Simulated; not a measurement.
# Charge trapping in glassy 65SiO2-32ZnO-3Sc2O3 (mol %) (495 atoms), part 2 of 3

Does an extra electron or hole in glassy 65SiO2-32ZnO-3Sc2O3 (mol %) (495 atoms) stay spread out, or do the atoms trap it?

Kohn-Sham DFT, PBE, PAW (set soft_2), plane waves.

The cell: 118 Si, 58 Zn, 10 Sc and 309 O. The quench rate of 200 K/ps far exceeds what a furnace or splat quench reaches. The starting topology of bonds comes from the classical model. Sampling is at Γ alone, for a cell whose shortest periodic width is 19 Å.

So far. Step 2 (Single point at the start): The r.m.s. force at the start is 1.4 eV/Å. Step 3 (Relaxation): The relaxation was stopped at its limit after 34 steps, 42.9 eV below its start, with a largest force component of 0.31 eV/Å.

## Step 4: Single point at the relaxed geometry

One more single point at the end of the walk gives the fuller output and checks the residual forces.

The input, input.yaml:

```yaml
crystal:
  lattice:
    - [18.78538, 0.0, 0.0]
    - [0.0, 18.78538, 0.0]
    - [0.0, 0.0, 18.78538]
  atoms:
    - { symbol: Si, position: [0.60298, 0.63611, 0.09649] }
    - { symbol: Si, position: [0.40416, 0.76012, 0.48397] }
    - { symbol: Si, position: [0.93192, 0.97184, 0.88733] }
    - { symbol: Si, position: [0.13301, 0.98525, 0.3317] }
    - { symbol: Si, position: [0.94744, 0.08387, 0.66659] }
    - { symbol: Si, position: [0.17306, 0.77363, 0.30722] }
    [... 483 atom lines left out ...]
    - { symbol: O, position: [0.08508, 0.24265, 0.38135] }
    - { symbol: O, position: [0.38572, 0.70026, 0.54612] }
    - { symbol: O, position: [0.87774, 0.56262, 0.63866] }
    - { symbol: O, position: [0.04144, 0.20031, 0.77892] }
    - { symbol: O, position: [0.96729, 0.89339, 0.20742] }
    - { symbol: O, position: [0.84538, 0.34806, 0.69977] }
kpoints:
  mp_grid: { grid: [1, 1, 1] }
hamiltonian:
  xc: pbe
scf:
  occupations: { method: fixed }
output:
  forces: true
  stress: true
  populations: true
  dos:
    method: { smearing: { sigma: 0.08 } }
    de: 0.1
    projected: { site_lists: { O: [O], Sc: [Sc], Si: [Si], Zn: [Zn] } }
  eigenvalues: true
  write_density: true
  write_potential: true
  volumetric_format: npy
```

Command:

```bash
> dft run input.yaml --threads 32 --pin off --max-ram 92160MiB --backend cuda --events-out ev --progress --plain --runs-dir out --max-vram 78GiB
```

Numbers of over 12 decimals in the logs are rounded to 6 here.

The program printed:

```text
[...]
GPU FFT provider: cuFFT
GPU libraries: cuBLAS 13.8.1, cuFFT 12.4.0, cuSOLVER 12.3.2
[...]
Crystal: 495 atoms, lattice volume = 6629.182 Å³
Basis set: ecut = 420 eV, 129475 PW (Γ), exchange–correlation on 256×256×256 points (8 copies of the dense FFT grid, shifted against one another)
Bands: 2061, of which v1, the nominal top of the filled ones, is band 1566 counted from 1 (1565 counted from 0)
Symmetry: 1 space group operations
[...]
k-points: 1
[...]
GPU buffer pool allocated for 2097152 grid points (all kernels)
[...]
SCF iter   1: F=—  HF=-464643.320275 eV  |F-HF|=—  |Δ(HF+E_count)|=         —  Δρ=2.34e-3  dr2=7.68e-1  ethr=1.77e-3  ⟨swp⟩=5.0  Hψ=7396  notcnv=0  defer=491
[...]
SCF iter  12: F=-464643.186961 eV  HF=-464643.186961 eV  |F-HF|=5.30e-8  |Δ(HF+E_count)|=   1.78e-8  Δρ=8.76e-7  dr2=5.14e-8  ethr=3.19e-12  ⟨swp⟩=20.0  Hψ=17952  notcnv=0
SCF 1 converged in 12 iterations: F = -464643.186961 eV  dr2 = 5.14e-8
[...]
WARN: The input density's exchange-correlation potential varies sharply where the density is thin. Do not read a vacuum level from v_tot or v_xc, or from such a field of the output density. On a cell that repeats whose density bears no net charge and no dipole along the vacuum's axis use v_es (v_loc + v_h of the components); [...]
SCF converged after 12 iterations
Free energy (F): -464643.186961 eV
[...]
Internal energy: -464643.186961 eV  (E = F + TS)
E sigma→0 (E₀):  -464643.186961 eV
Fermi energy:    4.409043 eV
[...]
--- Forces (eV/Å), atoms counted from 1 ---
[... 495 lines of forces left out ...]
  max |Σ_I F_I| component: 8.91e-5 eV/Å
--- Stress (GPa, compression-positive) ---
        0.609819       0.129016      -0.088883
        0.129016       1.230165      -0.023112
       -0.088883      -0.023111       1.264955
  P = ⅓ Tr σ = 1.0350 GPa (10.350 kbar)
--- Band table (eV) ---
[... left out ...]
--- Löwdin populations: 495 sites ---
  site symbol       q [e]
[... 495 lines, one an atom, left out ...]
  spilling = 0.011146 (of n_electrons = 3132.000000)
```

The job ended after 10 s (1 × NVIDIA GB200 with 32 threads of Arm Neoverse V2, shared host; peak memory 3.3 GiB; 34 s of CPU time).

That memory is the host's; the program planned 30.4 GiB on the GPU.

The program notes that the exchange-correlation potential is rough where the density is thin.

Read from the output:

```yaml
free_energy: -464643.1870 eV
free_energy_per_atom: -938.6731 eV/atom
scf_cycles: 12
pressure: 1.035 GPa
r_m_s_force_component: 0.03234 eV/Å
longest_force: 0.3756 eV/Å
fermi_energy: 4.409 eV
spacing_of_highest_filled_and_lowest_empty_level: 2.251 eV
spilling_of_the_projection: 0.01115
```

Neighbours are counted within 2.16 Å (O-Si), 2.50 Å (O-Zn), 2.76 Å (O-Sc), the cutoffs taken from the relaxation.

Length of the force by element and coordination:

| element | coordination | atoms | mean length of the force (eV/Å) | spread | least | most |
| --- | --- | --- | --- | --- | --- | --- |
| O | all | 309 | 0.0352 | 0.0395 | 0.0027 | 0.376 |
| O | 2 | 173 | 0.0322 | 0.0339 | 0.0027 | 0.287 |
| O | 3 | 129 | 0.039 | 0.0465 | 0.0033 | 0.376 |
| O | 4 | 7 | 0.0379 | 0.0139 | 0.0184 | 0.0599 |
| Sc | all | 10 | 0.0695 | 0.0581 | 0.0238 | 0.222 |
| Sc | 4 | 1 | 0.0374 | 0 | 0.0374 | 0.0374 |
| Sc | 5 | 7 | 0.0871 | 0.0614 | 0.032 | 0.222 |
| Sc | 6 | 2 | 0.024 | 3.0e-4 | 0.0238 | 0.0243 |
| Si | all | 118 | 0.0465 | 0.0372 | 0.0049 | 0.241 |
| Si | 4 | 116 | 0.0463 | 0.0374 | 0.0049 | 0.241 |
| Si | 5 | 2 | 0.0591 | 0.0127 | 0.0464 | 0.0718 |
| Zn | all | 58 | 0.0475 | 0.0315 | 0.0095 | 0.142 |
| Zn | 3 | 8 | 0.0512 | 0.0321 | 0.0191 | 0.0972 |
| Zn | 4 | 38 | 0.0513 | 0.0331 | 0.0095 | 0.142 |
| Zn | 5 | 12 | 0.033 | 0.0194 | 0.0096 | 0.0717 |

Löwdin charges by element and coordination (they lack the spilled electrons, 0.071 e an atom on average):

| element | coordination | atoms | mean charge (e) | spread | least | most |
| --- | --- | --- | --- | --- | --- | --- |
| O | all | 309 | -0.863 | 0.0939 | -1.21 | -0.719 |
| O | 2 | 173 | -0.809 | 0.0563 | -0.985 | -0.719 |
| O | 3 | 129 | -0.927 | 0.0829 | -1.21 | -0.766 |
| O | 4 | 7 | -1.03 | 0.0868 | -1.21 | -0.923 |
| Sc | all | 10 | 1.28 | 0.0381 | 1.18 | 1.33 |
| Sc | 4 | 1 | 1.31 | 0 | 1.31 | 1.31 |
| Sc | 5 | 7 | 1.27 | 0.0429 | 1.18 | 1.33 |
| Sc | 6 | 2 | 1.28 | 0.0131 | 1.26 | 1.29 |
| Si | all | 118 | 1.71 | 0.0465 | 1.54 | 1.80 |
| Si | 4 | 116 | 1.71 | 0.0458 | 1.54 | 1.80 |
| Si | 5 | 2 | 1.64 | 0.0345 | 1.61 | 1.68 |
| Zn | all | 58 | 1.50 | 0.0133 | 1.46 | 1.52 |
| Zn | 3 | 8 | 1.49 | 0.0146 | 1.46 | 1.51 |
| Zn | 4 | 38 | 1.50 | 0.0136 | 1.47 | 1.52 |
| Zn | 5 | 12 | 1.50 | 0.0071 | 1.48 | 1.51 |

Density of states as counts of states in windows of 1 eV (from the Fermi level), total and some projections:

| from (eV) | to (eV) | total | O p | Zn d | Si p |
| --- | --- | --- | --- | --- | --- |
| -10 | -9 | 64.5 | 42.7 | 0.6 | 3.6 |
| -9 | -8 | 74.6 | 50.5 | 2.0 | 6.5 |
| -8 | -7 | 128.1 | 84.3 | 15.1 | 15.8 |
| -7 | -6 | 303.9 | 151.0 | 114.4 | 26.5 |
| -6 | -5 | 401.2 | 132.7 | 237.9 | 14.0 |
| -5 | -4 | 366.1 | 204.7 | 119.8 | 16.8 |
| -4 | -3 | 354.6 | 282.9 | 38.6 | 12.1 |
| -3 | -2 | 381.6 | 331.9 | 25.5 | 7.5 |
| -2 | -1 | 276.2 | 246.9 | 16.8 | 3.7 |
| -1 | 0 | 62.2 | 54.5 | 4.9 | 1.0 |
| 0 | 1 | 0.9 | 0.8 | 0.1 | 0.0 |
| 1 | 2 | 0.0 | 0.0 | 0.0 | 0.0 |
| 2 | 3 | 8.6 | 1.1 | 0.1 | 0.3 |
| 3 | 4 | 47.1 | 5.3 | 0.2 | 2.0 |
| 4 | 5 | 94.5 | 11.1 | 0.3 | 5.5 |

The curve was stored every 0.100 eV, coarse against its broadening of 0.08 eV, so these counts are rough.

With fixed occupations the program's Fermi level is the highest filled level; weight inside the gap is the broadening of levels at its edges.

Between -26 and -10 eV lie 638 more states.

Not all projections were asked for or kept, so they needn't add up to the total.

The levels nearest the highest filled one (over half full), pooled over k-points and spins:

| level less the highest filled one (eV) | occupation |
| --- | --- |
| -0.494 | 2 |
| -0.464 | 2 |
| -0.421 | 2 |
| -0.282 | 2 |
| -0.085 | 2 |
| 0 | 2 |
| 2.25 | 0 |
| 2.65 | 0 |
| 2.80 | 0 |
| 2.90 | 0 |
| 3.04 | 0 |
| 3.14 | 0 |

Filled and empty levels are parted by 2.25 eV (at Γ alone); a semilocal functional tends to put such gaps too low. In a disordered cell it changes from sample to sample, and tail or defect levels can set it. Mean Löwdin charges: O -0.86, Sc +1.28, Si +1.71, Zn +1.50 e (they miss 1.1 % of the electrons, so they add up to more than the cell's charge).

## Step 5: An extra electron, atoms held

The electron count changes by one with the atoms held: a vertical process, on a uniform background, with spin and a narrow Fermi–Dirac smearing. Its energy against the neutral cell hangs on the program's zero of potential.

The input, input.yaml:

```yaml
crystal:
  lattice:
    - [18.78538, 0.0, 0.0]
    - [0.0, 18.78538, 0.0]
    - [0.0, 0.0, 18.78538]
  atoms:
    [... the 495 atom lines of step 4 ...]
total_charge: -1
kpoints:
  mp_grid: { grid: [1, 1, 1] }
hamiltonian:
  xc: pbe
scf:
  occupations: { method: fermi_dirac, width: 0.01 }
  lower_state_search: "off"
output:
  forces: true
  stress: true
  populations: true
  dos:
    method: { smearing: { sigma: 0.1 } }
    de: 0.1
    projected: { site_lists: { O: [O], Sc: [Sc], Si: [Si], Zn: [Zn] } }
  eigenvalues: true
  write_density: true
  write_potential: true
  volumetric_format: npy
magnetization:
  spin_polarized: true
  initial_magnetization: 1
```

The program printed:

```text
[...]
Crystal: 495 atoms, lattice volume = 6629.182 Å³
Basis set: ecut = 420 eV, 129475 PW (Γ), exchange–correlation on 256×256×256 points (8 copies of the dense FFT grid, shifted against one another)
Bands: 2062, of which v1, the nominal top of the filled ones, is band 1567 counted from 1 (1566 counted from 0)
Symmetry: 1 space group operations
[...]
k-points: 1
[...]
Starting moments: Σ|m| = 1 μB on 495 of 495 sites
[...]
SCF iter   1: F=—  HF=-464871.873942 eV  |F-HF|=—  |Δ(HF+E_count)|=         —  Δρ=5.64e-2 (↑5.64e-2 ↓5.62e-2)  dr2=7.52e2  dr2_m=3.99e-1  M=1.000 μB ∫|m|=1.073 μB  β_m=1.00  ethr=3.10e-3  ⟨swp⟩=6.0  Hψ=17892  notcnv=0  defer=148
[...]
spin=Collinear: Resta preconditioning applied to the charge; magnetization (m = ρ↑ − ρ↓) channel mixes plain (no charge-response kernel on spin).
SCF iter   2: F=—  HF=-464696.822916 eV  |F-HF|=—  |Δ(HF+E_count)|=         —  Δρ=2.98e-2 (↑2.98e-2 ↓2.95e-2)  dr2=2.28e2  dr2_m=3.51e-1  M=0.410 μB ∫|m|=0.563 μB  β_m=0.30  ethr=3.10e-3  ⟨swp⟩=2.0  Hψ=7893  notcnv=0  defer=957
[...]
spin=Collinear: Kerker preconditioning applied to the charge; magnetization (m = ρ↑ − ρ↓) channel mixes plain (no charge-response kernel on spin).
SCF iter   3: F=—  HF=-464664.788320 eV  |F-HF|=—  |Δ(HF+E_count)|=    3.20e1  Δρ=2.03e-2 (↑2.02e-2 ↓2.03e-2)  dr2=1.11e2  dr2_m=1.48e-1  M=0.042 μB ∫|m|=0.165 μB  β_m=0.30  ethr=3.10e-3  ⟨swp⟩=2.5  Hψ=7853  notcnv=0  defer=949
[...]
SCF iter  10: F=—  HF=-464636.536411 eV  |F-HF|=—  |Δ(HF+E_count)|=   6.51e-2  Δρ=6.32e-4 (↑6.32e-4 ↓6.17e-4)  dr2=4.03e-1  dr2_m=1.42e-3  M=0.003 μB ∫|m|=0.020 μB  β_m=0.30  ethr=2.83e-5  ⟨swp⟩=4.0  Hψ=5174  notcnv=0  defer=982
[...]
SCF 1 converged in 43 iterations: F = -464636.488702 eV  dr2 = 9.11e-8
[...]
SCF converged after 43 iterations
[...]
Free energy (F): -464636.488702 eV
[...]
Internal energy: -464636.474839 eV  (E = F + TS)
E sigma→0 (E₀):  -464636.481771 eV
Entropy (-TS):   -0.013863 eV (-0.028 meV/atom)
Fermi energy:    6.754026 eV
[...]
Σ components = -464636.488702   (vs F -464636.488702, Δ=0.00e0)
--- Forces (eV/Å), atoms counted from 1 ---
[... 495 lines of forces left out ...]
  max |Σ_I F_I| component: 1.39e-4 eV/Å
--- Stress (GPa, compression-positive) ---
        0.696649       0.129531      -0.098884
        0.129531       1.314667      -0.016586
       -0.098884      -0.016585       1.353324
  P = ⅓ Tr σ = 1.1215 GPa (11.215 kbar)
--- Band table (eV) ---
[... left out ...]
--- Löwdin populations: 495 sites ---
  site symbol       q [e]    m [muB]
[... 495 lines, one an atom, left out ...]
  spilling = 0.011157 (of n_electrons = 3133.000000)
```

The job ended after 29 s (1 × NVIDIA GB200 with 32 threads; peak memory 3.4 GiB).

The program notes that starting moments were not kept.

An extra electron, atoms held: the energy stands 6.70 eV above that of the reference. An odd electron should give 1 μB; this run ended with the carrier shared between both spins.

The levels nearest the highest filled one (over half full), pooled over k-points and spins:

| level less the highest filled one (eV) | occupation |
| --- | --- |
| -2.45 | 1 |
| -2.45 | 1 |
| 0 | 0.5 |
| 0 | 0.5 |
| 0.420 | 0 |
| 0.420 | 0 |
| 0.533 | 0 |
| 0.533 | 0 |

## Step 6: An extra electron, atoms relaxed

The atoms now respond to the charge; the energy gained comes from screening by the atoms, from trapping if the charge localises, and from any strain left in the reference.

input.yaml, the sections that differ from step 5:

```yaml
output:
  forces: true
relax:
  f_tol: 0.05
  max_steps: 90
# crystal, total_charge, kpoints, hamiltonian, scf, magnetization: as in step 5
```

The program printed:

```text
[...]
Crystal: 495 atoms, lattice volume = 6629.182 Å³
Basis set: ecut = 420 eV, 129475 PW (Γ), exchange–correlation on 256×256×256 points (8 copies of the dense FFT grid, shifted against one another)
Bands: 2062, of which v1, the nominal top of the filled ones, is band 1567 counted from 1 (1566 counted from 0)
Symmetry: 1 space group operations
[...]
k-points: 1
[...]
Starting moments: Σ|m| = 1 μB on 495 of 495 sites
[...]
SCF iter   1: F=—  HF=-464871.873937 eV  |F-HF|=—  |Δ(HF+E_count)|=         —  Δρ=5.64e-2 (↑5.64e-2 ↓5.62e-2)  dr2=7.52e2  dr2_m=3.99e-1  M=1.000 μB ∫|m|=1.073 μB  β_m=1.00  ethr=3.10e-3  ⟨swp⟩=6.0  Hψ=17892  notcnv=0  defer=148
[...]
SCF iter   3: F=—  HF=-464664.788327 eV  |F-HF|=—  |Δ(HF+E_count)|=    3.20e1  Δρ=2.03e-2 (↑2.02e-2 ↓2.03e-2)  dr2=1.11e2  dr2_m=1.48e-1  M=0.042 μB ∫|m|=0.165 μB  β_m=0.30  ethr=3.10e-3  ⟨swp⟩=2.5  Hψ=7853  notcnv=0  defer=949
[...]
SCF iter  10: F=—  HF=-464636.536359 eV  |F-HF|=—  |Δ(HF+E_count)|=   6.51e-2  Δρ=6.32e-4 (↑6.32e-4 ↓6.17e-4)  dr2=4.03e-1  dr2_m=1.42e-3  M=0.003 μB ∫|m|=0.020 μB  β_m=0.30  ethr=2.83e-5  ⟨swp⟩=4.0  Hψ=5174  notcnv=0  defer=982
[...]
SCF 1 converged in 29 iterations: F = -464636.488669 eV  dr2 = 5.46e-5
[...]
SCF 2 converged in 7 iterations: F = -464636.537831 eV  dr2 = 1.15e-6
[...]
relax step   3: F+E_penalty+E_count = -464636.61223790 eV  Δ(F+E_penalty+E_count) = -7.441e-2 eV  max|allowed force component| = 1.844e-1 eV/Å  Δτ_max = 0.0801 Å  (8 SCF iters, dr2 threshold 3.13e-6 eV, accepted)
[...]
relax step   5: F+E_penalty+E_count = -464636.70584371 eV  Δ(F+E_penalty+E_count) = -5.540e-2 eV  max|allowed force component| = 3.602e-1 eV/Å  Δτ_max = 0.1946 Å  (8 SCF iters, dr2 threshold 2.30e-5 eV, accepted)
[...]
relax step   7: F+E_penalty+E_count = -464636.80584133 eV  Δ(F+E_penalty+E_count) = -5.635e-2 eV  max|allowed force component| = 4.788e-1 eV/Å  Δτ_max = 0.1649 Å  (7 SCF iters, dr2 threshold 1.00e-4 eV, accepted)
[...]
relax step   9: F+E_penalty+E_count = -464636.86942863 eV  Δ(F+E_penalty+E_count) = -2.439e-2 eV  max|allowed force component| = 4.227e-1 eV/Å  Δτ_max = 0.1233 Å  (7 SCF iters, dr2 threshold 8.37e-5 eV, accepted)
[...]
relax step  11: F+E_penalty+E_count = -464636.90614716 eV  Δ(F+E_penalty+E_count) = -1.572e-2 eV  max|allowed force component| = 1.230e-1 eV/Å  Δτ_max = 0.0518 Å  (9 SCF iters, accepted)
[...]
relax step  13: F+E_penalty+E_count = -464636.92593747 eV  Δ(F+E_penalty+E_count) = -6.728e-3 eV  max|allowed force component| = 5.831e-2 eV/Å  Δτ_max = 0.0179 Å  (6 SCF iters, dr2 threshold 1.58e-5 eV, accepted)
[...]
relax step  14: F+E_penalty+E_count = -464636.93152552 eV  Δ(F+E_penalty+E_count) = -5.588e-3 eV  max|allowed force component| = 4.117e-2 eV/Å  Δτ_max = 0.0249 Å  (9 SCF iters, accepted)
[...]
Free energy (F): -464636.931526 eV
[...]
Internal energy: -464636.917663 eV  (E = F + TS)
E sigma→0 (E₀):  -464636.924594 eV
Entropy (-TS):   -0.013863 eV (-0.028 meV/atom)
Fermi energy:    6.695809 eV
[...]
--- Forces (eV/Å), atoms counted from 1 ---
[... 495 lines of forces left out ...]
  max |Σ_I F_I| component: 1.44e-4 eV/Å
--- Relaxed structure (14 steps of the walk, 14 accepted, 0 SCFs on fresh bases) ---
  F+E_penalty+E_count = -464636.93152552 eV   max|allowed force component| = 4.117e-2 eV/Å
  atoms:
[... 495 atom lines left out ...]
```

The job ended after 1.7 min (1 × NVIDIA GB200 with 32 threads; peak memory 2.5 GiB; 5.6 min of CPU time).

The relaxation converged after 14 steps, 0.443 eV below its start, with a largest force component of 0.041 eV/Å.

An extra electron, atoms relaxed: the energy stands 6.26 eV above that of the reference. An odd electron should give 1 μB; this run ended with the carrier shared between both spins.

## Step 7: An extra electron, levels at the relaxed geometry

A single point at the new geometry gives levels and spin density.

The input, input.yaml:

```yaml
crystal:
  lattice:
    - [18.78538, 0.0, 0.0]
    - [0.0, 18.78538, 0.0]
    - [0.0, 0.0, 18.78538]
  atoms:
    - { symbol: Si, position: [0.60259, 0.63462, 0.0966] }
    - { symbol: Si, position: [0.40508, 0.75982, 0.48464] }
    - { symbol: Si, position: [0.9306, 0.97141, 0.8882] }
    - { symbol: Si, position: [0.13177, 0.98603, 0.32865] }
    - { symbol: Si, position: [0.94649, 0.08415, 0.66716] }
    - { symbol: Si, position: [0.17538, 0.77328, 0.30771] }
    [... 483 atom lines left out ...]
    - { symbol: O, position: [0.08589, 0.24311, 0.38237] }
    - { symbol: O, position: [0.38632, 0.69976, 0.54633] }
    - { symbol: O, position: [0.87734, 0.56211, 0.63918] }
    - { symbol: O, position: [0.04056, 0.20039, 0.77938] }
    - { symbol: O, position: [0.9629, 0.89696, 0.20592] }
    - { symbol: O, position: [0.84498, 0.34743, 0.69968] }
total_charge: -1
kpoints:
  mp_grid: { grid: [1, 1, 1] }
hamiltonian:
  xc: pbe
scf:
  occupations: { method: fermi_dirac, width: 0.01 }
  lower_state_search: "off"
output:
  forces: true
  stress: true
  populations: true
  dos:
    method: { smearing: { sigma: 0.1 } }
    de: 0.1
    projected: { site_lists: { O: [O], Sc: [Sc], Si: [Si], Zn: [Zn] } }
  eigenvalues: true
  write_density: true
  write_potential: true
  volumetric_format: npy
magnetization:
  spin_polarized: true
  initial_magnetization: 1
```

The program printed:

```text
[...]
Crystal: 495 atoms, lattice volume = 6629.182 Å³
Basis set: ecut = 420 eV, 129475 PW (Γ), exchange–correlation on 256×256×256 points (8 copies of the dense FFT grid, shifted against one another)
Bands: 2062, of which v1, the nominal top of the filled ones, is band 1567 counted from 1 (1566 counted from 0)
Symmetry: 1 space group operations
[...]
k-points: 1
[...]
Starting moments: Σ|m| = 1 μB on 495 of 495 sites
[...]
SCF iter   1: F=—  HF=-464872.274022 eV  |F-HF|=—  |Δ(HF+E_count)|=         —  Δρ=5.63e-2 (↑5.63e-2 ↓5.62e-2)  dr2=7.51e2  dr2_m=2.75e-1  M=1.000 μB ∫|m|=1.069 μB  β_m=1.00  ethr=3.10e-3  ⟨swp⟩=6.0  Hψ=17908  notcnv=0  defer=160
[...]
SCF iter   3: F=—  HF=-464665.907152 eV  |F-HF|=—  |Δ(HF+E_count)|=    5.65e1  Δρ=2.04e-2 (↑2.04e-2 ↓2.04e-2)  dr2=1.13e2  dr2_m=1.35e-1  M=0.098 μB ∫|m|=0.574 μB  β_m=0.30  ethr=3.10e-3  ⟨swp⟩=3.5  Hψ=9535  notcnv=0  defer=947
[...]
SCF iter   8: F=—  HF=-464636.890706 eV  |F-HF|=—  |Δ(HF+E_count)|=   3.97e-2  Δρ=5.02e-4 (↑4.56e-4 ↓5.02e-4)  dr2=3.97e-2  dr2_m=5.34e-3  M=0.013 μB ∫|m|=0.047 μB  β_m=0.30  ethr=5.11e-6  ⟨swp⟩=3.0  Hψ=6273  notcnv=0  defer=980
[...]
SCF 1 converged in 18 iterations: F = -464636.931453 eV  dr2 = 4.59e-8
[...]
SCF converged after 18 iterations
[...]
Free energy (F): -464636.931453 eV
[...]
Internal energy: -464636.917590 eV  (E = F + TS)
E sigma→0 (E₀):  -464636.924522 eV
Entropy (-TS):   -0.013863 eV (-0.028 meV/atom)
Fermi energy:    6.695811 eV
[...]
--- Forces (eV/Å), atoms counted from 1 ---
[... 495 lines of forces left out ...]
  max |Σ_I F_I| component: 1.48e-4 eV/Å
--- Stress (GPa, compression-positive) ---
        0.898710       0.196364       0.000437
        0.196364       1.469433      -0.058726
        0.000437      -0.058726       1.355470
  P = ⅓ Tr σ = 1.2412 GPa (12.412 kbar)
--- Band table (eV) ---
[... left out ...]
--- Löwdin populations: 495 sites ---
  site symbol       q [e]    m [muB]
[... 495 lines, one an atom, left out ...]
  spilling = 0.011162 (of n_electrons = 3133.000000)
```

It took 19 s on 1 × NVIDIA GB200 with 32 threads; peak memory 3.4 GiB.

An extra electron, levels at the relaxed geometry: the energy stands 6.26 eV above that of the reference. An odd electron should give 1 μB; this run ended with the carrier shared between both spins.

The levels nearest the highest filled one (over half full), pooled over k-points and spins:

| level less the highest filled one (eV) | occupation |
| --- | --- |
| -2.38 | 1 |
| -2.34 | 1 |
| -2.34 | 1 |
| 0 | 0.501 |
| 1.0e-4 | 0.499 |
| 0.400 | 0 |
| 0.400 | 0 |
| 0.551 | 0 |

(Part 2 of 3 ends here.)

[Logs are printed without paths, hosts, clocks, repeated set-up lines and the standing remarks that a program may print on its own settings, such as how far it seeks lower states.]

[Hosts, paths, dates, database ids (printed as entryN), source tags and the programs' standing remarks are cut or masked in the printed files.]
